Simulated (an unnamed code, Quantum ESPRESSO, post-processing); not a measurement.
# 1T-SnBr2, 1 layer in an electric field, part 5 of 5

How does 1T-SnBr2, 1 layer respond to a gate-like field without added charge?

Quantum ESPRESSO 7.5; plane-wave DFT, PBE, GBRV ultrasoft pseudopotentials; geometry and cross-check by the unnamed code with PAW datasets.

So far. Step 13 (Band structure: field 0.4 V/Å): Upper empty bands that drop with the field can be states of the vacuum, held by the sawtooth; they depend on the cell's width. Step 13 (Band structure: field 0.4 V/Å): Along this path the valence top lies at K and the conduction bottom at Γ.

## Step 14: Density by pp.x

The density shows how far the electrons spill into the vacuum.

f0.rho.in

```
&inputpp
  prefix = 'f0'
  outdir = './out'
  filplot = 'f0.rho.dat'
  plot_num = 0
/
```

On the command line:

```console
> OMP_NUM_THREADS=1 mpirun -n 4 pp.x -in f0.rho.in > f0.rho.out
```

Numbers of over 12 decimals in the logs are rounded to 6 here.

The program printed:

```text
[banner, memory and clock lines left out]
Program POST-PROC v.7.5 starts

          URL

     ./out/f0.save/

     IMPORTANT: XC functional enforced from input :
     Exchange-correlation= PBE
                           (   1   4   3   4   0   0   0)
     Any further DFT definition will be discarded
     Please, verify this is what you really want

     negative rho (up, down):  5.666E-05 0.000E+00

     Adding external electric field

     Computed dipole along edir(3) :
        Dipole                0.0000 Ry au,          0.0000 Debye
        Dipole field          0.0000 Ry au,

        Potential amp.       -0.0000 Ry
        Total length         36.3312 bohr

     Calling punch_plot, plot_num =   0
     Writing data to file  f0.rho.dat
     Message from routine chdens:
     namelist plot not found or invalid, exiting
```

Numbers from this step:

```
electrons by integration : 28.00 e
```

Mean over planes. The valence density, planar mean by z:

```csv
z (Å),"valence density, planar mean (e/Å³)"
5,5.0e-5
6,0.00113
7,0.0268
8,0.228
9,0.251
10,0.752
11,0.248
12,0.230
13,0.0293
14,0.00124
15,5.4e-5
```

Valence density in the ca plane at fractional y = 0.333, with atoms of Br within 0.2 Å of it. It is the smooth field of the valence electrons, not physical close to the nuclei.

Ten steps, logarithmic in the rise over the least value, from '0' (0.0 e/Å³) to '9' (2.5 e/Å³), each cell a mean:
```
00000000000000001345554433222222100000000000
00000000000000012467776432111111000000000000
00000000000000013577777532111100000000000000
00000000000000024687977642100000000000000000
00000000000000013687877632100000000000000000
00000000000000013578887532111110000000000000
00000000000000002356665432222221100000000000
00000000000000001234444333333332100000000000
00000000000000000112223344444443210000000000
00000000000000000011123344445543210000000000
00000000000000000011223344444543210000000000
00000000000000000123333333344433110000000000
```
Columns run along c (16.0 Å, from fractional 0.06 to 0.86 of the cell), rows up along a (4.4 Å). Atoms in or near the plane, at fractional coordinates: Br at (0.42, 0.67).

The density integrates to 28.000 electrons, as the 28 of the input ask.

## Step 15: Valence density

f2.rho.in

```
&inputpp
  prefix = 'f2'
  outdir = './out'
  filplot = 'f2.rho.dat'
  plot_num = 0
/
```

On the command line:

```console
> OMP_NUM_THREADS=1 mpirun -n 4 pp.x -in f2.rho.in > f2.rho.out
```

## Step 16: Charge moved by a field of 0.2 V/Å

Numbers from this step:

| Quantity | Value |
| --- | --- |
| largest charge moved across a plane | 0.001018 e/Å² |
| dipole step | -0.9523 eV |

Planar mean against z:

z (Å), planar mean (e/Å³) and a bar from the least value:
```
      3.0    0.00000 ###############
      3.5    0.00000 ###############
      4.0    0.00000 ###############
      4.5    0.00000 ###############
      5.0    0.00001 ###############
      5.5    0.00003 ################
      6.0    0.00008 #################
      6.5    0.00022 ####################
      7.0    0.00048 ###########################
      7.5    0.00063 ##############################
      8.0    0.00033 #######################
      8.5    0.00018 ###################
      9.0    0.00008 #################
      9.5   -0.00009 #############
     10.0    0.00000 ###############
     10.5    0.00009 #################
     11.0   -0.00007 #############
     11.5   -0.00018 ###########
     12.0   -0.00033 #######
     12.5   -0.00063 
     13.0   -0.00049 ###
     13.5   -0.00022 ##########
     14.0   -0.00008 #############
     14.5   -0.00003 ##############
     15.0   -0.00001 ###############
     15.5    0.00000 ###############
     16.0    0.00000 ###############
     16.5    0.00000 ###############
     17.0    0.00000 ###############
```

The running integral, electrons below z by z:

```csv
z (Å),"running integral, electrons below z (e/Å²)"
3,3.0e-8
4,3.5e-7
5,4.1e-6
6,4.1e-5
7,3.0e-4
8,8.3e-4
9,0.00101
10,9.8e-4
11,0.00101
12,8.0e-4
13,2.5e-4
14,3.0e-5
15,2.6e-6
16,1.9e-7
17,1.4e-8
```

## Step 17: Polarisability from the dipole between 0 and 0.1 V/A

Read from the output:

* change of slope in the vacuum: 0.10000 eV/Å
* polarisability a cell: 6.317 Å³
* sheet polarisability 4πα/A: 4.758 Å

The change of the potential energy, second field less first by z:

```csv
z (Å),"change of the potential energy, second field less first (eV)"
0,-0.381
1,-0.663
2,-0.563
3,-0.463
4,-0.363
5,-0.263
6,-0.164
7,-0.0752
8,-0.0257
9,-0.00982
10,-1.6e-4
11,0.00960
12,0.0252
13,0.0738
14,0.163
15,0.261
16,0.361
17,0.461
18,0.561
19,0.661
```

## Step 18: Dipole against field

The dipole along the normal, dipole moment by applied field:

```csv
applied field (V/Å),"dipole along the normal, dipole moment (e·Å)"
0.000,0
0.100,0.0439
0.200,0.0878
0.400,0.176
```

## Step 19: The same in the unnamed code: field 0.1 V/Å

A second code with its own PAW datasets, on the same atoms.

Level of this step: plane-wave DFT, PBE, unnamed-code PAW (unnamed code).

input.yaml

```yaml
crystal:
  lattice:
    - [4.3888795157, 0.0, 0.0]
    - [-2.1944397579, 3.8008811548, 0.0]
    - [0.0, 0.0, 20.026718712]
  atoms:
    - { symbol: Br, position: [0.6666666667, 0.3333333333, 0.4169701504] }
    - { symbol: Sn, position: [0.0, 0.0, 0.5000001206] }
    - { symbol: Br, position: [0.3333333333, 0.6666666667, 0.583029729] }
kpoints:
  mp_grid: { grid: [12, 12, 1] }
hamiltonian:
  xc: pbe
scf:
  occupations: { method: fermi_dirac, width: 0.054 }
  convergence: { dr2_threshold: 1.0e-09 }
efield:
  axis: 3
  dipole_correction: true
  ramp_position: 0.97
  ramp_width: 0.04
  amplitude: 0.1
output:
  write_potential: true
  write_density: true
  volumetric_format: npy
```

On the command line:

```console
> dft run input.yaml --threads 4 --pin off --max-ram 8192MiB --backend cpu --events-out ev --progress --plain --runs-dir out
```

The program printed:

```text
[...]
Crystal: 3 atoms, lattice volume = 334.078 Å³
Basis set: ecut = 420 eV, 6613 PW (Γ)
Bands: 18, of which v1, the nominal top of the filled ones, is band 14 counted from 1 (13 counted from 0)
Symmetry: 6 space group operations
k-points: 19 of 144 (time reversal used)
[...]
SCF iter   1: F=—  HF=-11593.278573 eV  |F-HF|=—  |Δ(HF+E_count)|=         —  Δρ=1.20e-2  dr2=1.32e0  ethr=3.10e-3  p=0.046 e·Å  D=2.49e-2 V/Å  ΔV_dip=-0.50 eV  dr2_dipole=5.95e-5  V_vac-E_F(+/−)=5.80/4.45 eV  ⟨swp⟩=7.1  Hψ=2090  notcnv=0
[...]
SCF iter  10: F=-11592.917243 eV  HF=-11592.917243 eV  |F-HF|=8.19e-11  |Δ(HF+E_count)|=   1.08e-9  Δρ=2.33e-7  dr2=2.13e-10  ethr=3.57e-12  p=0.044 e·Å  D=2.38e-2 V/Å  ΔV_dip=-0.48 eV  dr2_dipole=1.93e-12  V_vac-E_F(+/−)=5.98/4.61 eV  ⟨swp⟩=4.9  Hψ=1147  notcnv=0
SCF 1 converged in 10 iterations: F = -11592.917243 eV  dr2 = 2.13e-10
[...]
SCF converged after 10 iterations
Free energy (F): -11592.917243 eV
[...]
Internal energy: -11592.917243 eV  (E = F + TS)
E sigma→0 (E₀):  -11592.917243 eV
Fermi energy:    -2.296136 eV
Dipole field:    D = 0.023778 V/Å  (p = 0.043899 e·Å, saw-weighted, corrected)
Work function:   not extracted (applied field tilts the vacuum); planar V_es + V_field profile in the machine report
[...]
--- Band table (eV; the first three rows and the last of 19) ---
  k-point 0: bands = [... 10 lower, -4.9406, -4.8973, -4.8973, -3.9939, -1.2845, 0.1809, 0.1809, 2.2995]
  k-point 1: bands = [... 10 lower, -4.9892, -4.9339, -4.8503, -3.8468, -1.0906, 0.0932, 0.2434, 2.3941]
  k-point 2: bands = [... 10 lower, -5.2325, -4.9179, -4.8214, -3.6461, -0.7169, 0.0638, 0.4010, 2.6087]
  k-point 18: bands = [... 10 lower, -6.0843, -4.9610, -4.9435, -3.4603, 0.5458, 0.5474, 1.0284, 4.1771]
```

The job ended after 4.4 s (4 threads; peak memory 0.55 GiB).

Read from the output:

| Item | Value |
| --- | --- |
| free energy | -11592.9172 eV |
| Fermi energy | -2.296 eV |
| gap by band count | 2.176 eV |
| dipole along the normal | 0.04390 e·Å |

At 0.1 V/Å the unnamed code's dipole is 0.0439 e Å against 0.0439 from pw.x.

## Step 20: Cross-check with the unnamed code: field -0.1 V/Å

input.yaml, as its differences from the input of step 19:

```diff
@@ -21,3 +21,3 @@
   ramp_width: 0.04
-  amplitude: 0.1
+  amplitude: -0.1
 output:
```

The program printed:

```text
[...]
Crystal: 3 atoms, lattice volume = 334.078 Å³
Basis set: ecut = 420 eV, 6613 PW (Γ)
Bands: 18, of which v1, the nominal top of the filled ones, is band 14 counted from 1 (13 counted from 0)
Symmetry: 6 space group operations
k-points: 19 of 144 (time reversal used)
[...]
--- Band table (eV; the first three rows and the last of 19) ---
  k-point 0: bands = [... 10 lower, -4.9711, -4.9278, -4.9278, -4.0245, -1.3151, 0.1504, 0.1504, 2.2770]
  k-point 1: bands = [... 10 lower, -5.0197, -4.9644, -4.8808, -3.8773, -1.1211, 0.0626, 0.2128, 2.3721]
  k-point 2: bands = [... 10 lower, -5.2631, -4.9485, -4.8520, -3.6766, -0.7474, 0.0332, 0.3704, 2.5859]
  k-point 18: bands = [... 10 lower, -6.1148, -4.9915, -4.9741, -3.4909, 0.5152, 0.5169, 0.9979, 4.1466]
[key lines of the parts left out:]
SCF converged after 10 iterations
Free energy (F): -11592.917243 eV
Fermi energy:    -2.326665 eV
Dipole field:    D = -0.023778 V/Å  (p = -0.043900 e·Å, saw-weighted, corrected)
```

Run time: 4.3 s. Hardware: 4 threads; peak memory 0.55 GiB; 17 s of CPU time.

This step gave:

```
Fermi energy            : -2.327 eV
dipole along the normal : -0.04390 e·Å
```

## Step 21: Dipole against field, the unnamed code

Dipole along the normal, dipole moment against applied field:

```csv
applied field (V/Å),"dipole along the normal, dipole moment (e·Å)"
-0.1000,-0.0439
0.0000,-1.4e-7
0.1000,0.0439
```

## Step 22: Self-consistent run, with smearing = gaussian and degauss = 0.03

A sensitivity test on the input.

Level of this step: plane-wave DFT, PBE, GBRV ultrasoft pseudopotentials (Quantum ESPRESSO 7.5).

f1.w0.in

```
&control
  prefix = 'f1.w0'
  outdir = './out'
  pseudo_dir = './pseudo'
  calculation = 'scf'
  tprnfor = .true.
  tefield = .true.
  dipfield = .true.
/
&system
  ibrav = 0
  nat = 3
  ntyp = 2
  ecutwfc = 40
  ecutrho = 200
  occupations = 'smearing'
  smearing = 'gaussian'
  degauss = 0.03
  edir = 3
  emaxpos = 0.97
  eopreg = 0.04
  eamp = 0.00194469
/
&electrons
  conv_thr = 1e-09
  mixing_beta = 0.4
  electron_maxstep = 120
  mixing_mode = 'plain'
/
ATOMIC_SPECIES
  Br  79.9040  br_pbe_v1.4.uspp.F.UPF
  Sn  118.7100  sn_pbe_v1.4.uspp.F.UPF
CELL_PARAMETERS angstrom
  4.38887951574448 0.00000000000000 0.00000000000000
  -2.19443975787224 3.80088115478387 -0.00000000000000
  0.00000000000000 0.00000000000000 20.02671871200000
ATOMIC_POSITIONS crystal
  Br  0.666666666667 0.333333333333 0.416970150386
  Sn  -0.000000000000 -0.000000000000 0.500000120566
  Br  0.333333333333 0.666666666667 0.583029729048
K_POINTS automatic
  12 12 1 0 0 0
```

On the command line:

```console
> OMP_NUM_THREADS=1 mpirun -n 4 pw.x -nk 4 -in f1.w0.in > f1.w0.out
```

The program printed:

```text
[banner, memory and clock lines left out]
Program PWSCF v.7.5 starts
[citation notice left out]

[...]
bravais-lattice index     =            0
     lattice parameter (alat)  =       8.2938  a.u.
     unit-cell volume          =    2254.4694 (a.u.)^3
     number of atoms/cell      =            3
     number of atomic types    =            2
     number of electrons       =        28.00
     number of Kohn-Sham states=           18
     kinetic-energy cutoff     =      40.0000  Ry
     charge density cutoff     =     200.0000  Ry
     scf convergence threshold =      1.0E-09
     mixing beta               =       0.4000
     number of iterations used =            8  plain     mixing
     Exchange-correlation=  SLA  PW   PBX  PBC
                           (   1   4   3   4   0   0   0)

[...]
PseudoPot. # 1 for Br read from file:
     ./pseudo/br_pbe_v1.4.uspp.F.UPF
     Pseudo is Ultrasoft + core correction, Zval =  7.0
     Generated by new atomic code, or converted to UPF format
     Using radial grid of  879 points,  6 beta functions with:
                l(1) =   0
                l(2) =   0
                l(3) =   1
                l(4) =   1
                l(5) =   2
                l(6) =   2
     Q(r) pseudized with  8 coefficients,  rinner =    1.100   1.100   1.100
                                                       1.100   1.100

     PseudoPot. # 2 for Sn read from file:
     ./pseudo/sn_pbe_v1.4.uspp.F.UPF
     Pseudo is Ultrasoft + core correction, Zval = 14.0
     Generated by new atomic code, or converted to UPF format
     Using radial grid of  891 points,  6 beta functions with:
                l(1) =   0
                l(2) =   0
                l(3) =   1
                l(4) =   1
                l(5) =   2
                l(6) =   2
     Q(r) pseudized with  8 coefficients,  rinner =    1.350   1.350   1.350
                                                       1.350   1.350

     atomic species   valence    mass     pseudopotential
     Br                7.00    79.90400     Br( 1.00)
     Sn               14.00   118.71000     Sn( 1.00)

     No symmetry found

[...]
number of k points=    74  Gaussian smearing, width (Ry)=  0.0300
[...]
Dense  grid:   107877 G-vectors     FFT dimensions: (  40,  40, 180)

     Smooth grid:    77037 G-vectors     FFT dimensions: (  36,  36, 160)

     Initial potential from superposition of free atoms

     starting charge      26.9999, renormalised to      28.0000

     negative rho (up, down):  3.311E-04 0.000E+00

     Adding external electric field

     Computed dipole along edir(3) :
        Dipole                0.0000 Ry au,          0.0000 Debye
        Dipole field          0.0000 Ry au,

        E field amplitude [Ha a.u.]:  1.9447E-03
        Potential amp.        0.1413 Ry
        Total length         36.3312 bohr

     Starting wfcs are   17 randomized atomic wfcs +    1 random wfcs

     Self-consistent Calculation

     iteration #  1     ecut=    40.00 Ry     beta= 0.40
     Davidson diagonalization with overlap
     ethr =  1.00E-02,  avg # of iterations =  6.7

     negative rho (up, down):  1.581E-04 0.000E+00

     Adding external electric field

     Computed dipole along edir(3) :
        Dipole                0.1652 Ry au,          0.4199 Debye
        Dipole field          0.0009 Ry au,

        E field amplitude [Ha a.u.]:  1.9447E-03
        Potential amp.        0.0744 Ry
        Total length         36.3312 bohr

     total energy              =    -253.06995313 Ry
     estimated scf accuracy    <       0.29136649 Ry

     iteration #  2     ecut=    40.00 Ry     beta= 0.40
[...]
negative rho (up, down):  6.885E-05 0.000E+00

[...]
Dipole               -0.0977 Ry au,         -0.2484 Debye
[...]
E field amplitude [Ha a.u.]:  1.9447E-03
[...]
total energy              =    -253.09346252 Ry
     estimated scf accuracy    <       0.04457560 Ry

     iteration #  3     ecut=    40.00 Ry     beta= 0.40
[...]
negative rho (up, down):  2.479E-05 0.000E+00

[...]
Dipole                0.1380 Ry au,          0.3507 Debye
[...]
E field amplitude [Ha a.u.]:  1.9447E-03
[...]
total energy              =    -253.09656929 Ry
     estimated scf accuracy    <       0.04449593 Ry

     iteration #  4     ecut=    40.00 Ry     beta= 0.40
[...]
negative rho (up, down):  2.015E-05 0.000E+00

[...]
Dipole                0.0844 Ry au,          0.2146 Debye
[...]
E field amplitude [Ha a.u.]:  1.9447E-03
[...]
total energy              =    -253.10386210 Ry
     estimated scf accuracy    <       0.00488237 Ry

     iteration #  5     ecut=    40.00 Ry     beta= 0.40
[...]
negative rho (up, down):  4.033E-05 0.000E+00

[...]
Dipole                0.0788 Ry au,          0.2003 Debye
[...]
E field amplitude [Ha a.u.]:  1.9447E-03
[...]
total energy              =    -253.10429589 Ry
     estimated scf accuracy    <       0.00039831 Ry

     iteration #  6     ecut=    40.00 Ry     beta= 0.40
[...]
negative rho (up, down):  4.414E-05 0.000E+00

[...]
Dipole                0.0825 Ry au,          0.2097 Debye
[...]
E field amplitude [Ha a.u.]:  1.9447E-03
[...]
total energy              =    -253.10435169 Ry
     estimated scf accuracy    <       0.00002934 Ry

[...]
iteration #  9     ecut=    40.00 Ry     beta= 0.40
[...]
negative rho (up, down):  5.341E-05 0.000E+00

[...]
Dipole                0.0829 Ry au,          0.2106 Debye
[...]
E field amplitude [Ha a.u.]:  1.9447E-03
[...]
total energy              =    -253.10436030 Ry
     estimated scf accuracy    <       0.00000006 Ry

     iteration # 10     ecut=    40.00 Ry     beta= 0.40
[...]
negative rho (up, down):  5.461E-05 0.000E+00

[...]
Dipole                0.0830 Ry au,          0.2108 Debye
[...]
E field amplitude [Ha a.u.]:  1.9447E-03
[...]
total energy              =    -253.10436032 Ry
     estimated scf accuracy    <       0.00000002 Ry

     iteration # 11     ecut=    40.00 Ry     beta= 0.40
[...]
negative rho (up, down):  5.538E-05 0.000E+00

[...]
Dipole                0.0829 Ry au,          0.2108 Debye
[...]
E field amplitude [Ha a.u.]:  1.9447E-03
[...]
total energy              =    -253.10436033 Ry
     estimated scf accuracy    <          1.0E-09 Ry

     iteration # 12     ecut=    40.00 Ry     beta= 0.40
[...]
negative rho (up, down):  5.660E-05 0.000E+00

[...]
Dipole                0.0830 Ry au,          0.2108 Debye
[...]
E field amplitude [Ha a.u.]:  1.9447E-03
[...]
End of self-consistent calculation

          k = 0.0000 0.0000 0.0000 (  9683 PWs)   bands (ev):

   -24.1312 -24.1227 -24.1227 -24.1204 -24.1204 -17.4714 -17.1564  -9.1868
    -5.0314  -5.0314  -4.9423  -4.9002  -4.9002  -3.9986  -1.2887   0.1768
     0.1768   2.2463

          k = 0.0000 0.0962 0.0000 (  9665 PWs)   bands (ev):

   -24.1308 -24.1235 -24.1228 -24.1205 -24.1197 -17.4545 -17.1476  -9.2041
    -5.2760  -5.1380  -4.9920  -4.9356  -4.8531  -3.8515  -1.0948   0.0890
     0.2391   2.3377

[...]
the Fermi energy is    -2.2751 ev

!    total energy              =    -253.10436032 Ry
     estimated scf accuracy    <          4.4E-11 Ry
     smearing contrib. (-TS)   =      -0.00000111 Ry
     internal energy E=F+TS    =    -253.10435921 Ry

     The total energy is F=E-TS. E is the sum of the following terms:
     one-electron contribution =    -710.44147486 Ry
     hartree contribution      =     361.72968261 Ry
     xc contribution           =     -95.14985585 Ry
     ewald contribution        =     190.75757316 Ry
     electric field correction =      -0.00028427 Ry

     convergence has been achieved in  12 iterations

     negative rho (up, down):  5.660E-05 0.000E+00

     Forces acting on atoms (cartesian axes, Ry/au):

     atom    1 type  1   force =     0.00000004    0.00000021   -0.00074823
     atom    2 type  2   force =    -0.00000010   -0.00000044    0.00170666
     atom    3 type  1   force =     0.00000005    0.00000023   -0.00095843

     Total force =     0.002096     Total SCF correction =     0.000018

[...]
```

Beside the run it was changed from:

```csv
quantity,this run,unchanged run,difference
dipole along the normal (e·Å),0.04389,0.04387,2.1e-5
free energy (eV),-3443.660,-3443.660,-8.2e-7
SCF iterations,12,8,
```

The free energy moves by -0.00027 meV an atom.

This run starts from superposed atoms, the unchanged one from a saved density, so their iteration counts don't compare.

The physical values in this table stay within 0.05 %.

## Step 23: By hand

α = Δp/E = (0.04387 − (0.00000)) e Å / 0.1 V/Å = 0.4387 e Å²/V; times e/(4πε₀) = 14.40 V Å this is 6.317 Å³. With A = 16.682 Å², 4πα/A = 4.758 Å.

## Step 24: Outcome

```yaml
polarisability_along_the_normal_a_cell: 6.32 Å³
sheet_polarisability_4pi_alpha_a: 4.76 Å
dipole_without_a_field: 0 e·Å
kohn_sham_ionisation_potential_upper_face: 6.52 eV
gap_along_the_path_at_0_v_a: 2.18 eV
gap_along_the_path_at_0p2_v_a: 2.18 eV
gap_along_the_path_at_0p4_v_a: 2.18 eV
```

The sheet answers a field with a polarisability of 6.32 Å³ a cell, or 4πα/A = 4.76 Å (PBE, GBRV ultrasoft). In pw.x the dipole follows the field linearly over the range tried. A perfect conductor 4.76 Å thick would screen alike; the outer atoms lie 3.33 Å apart. At 0.1 V/Å the sheet takes 0.476 eV off the potential drop. At 0.2 V/Å the gap along the path is unchanged within 0.01 eV. Quantum ESPRESSO and the unnamed code give 6.317 and 6.321 Å³ for the polarisability (pw.x from 0 and 0.1 V/Å, the unnamed code from ±0.1 V/Å), which agree. The ions stay at their zero-field places, so this is the electrons' response alone. Semilocal gaps are too small, and in strong fields empty levels can belong to the vacuum. Spin-orbit coupling is left out; depending on the atoms that carry the levels of interest, it can split and shift them by tens to hundreds of meV.

[Logs are printed without paths, hosts, clocks, repeated set-up lines and the standing remarks that a program may print on its own settings, such as how far it seeks lower states.]

[Hosts, paths, dates, database ids (printed as entryN), source tags and the programs' standing remarks are cut or masked in the printed files.]

[Maps of the electrostatic potential energy from the unnamed code leave out the sawtooth potential of an applied field or a dipole correction, so their vacuum need not be flat; planar profiles and work functions include it.]
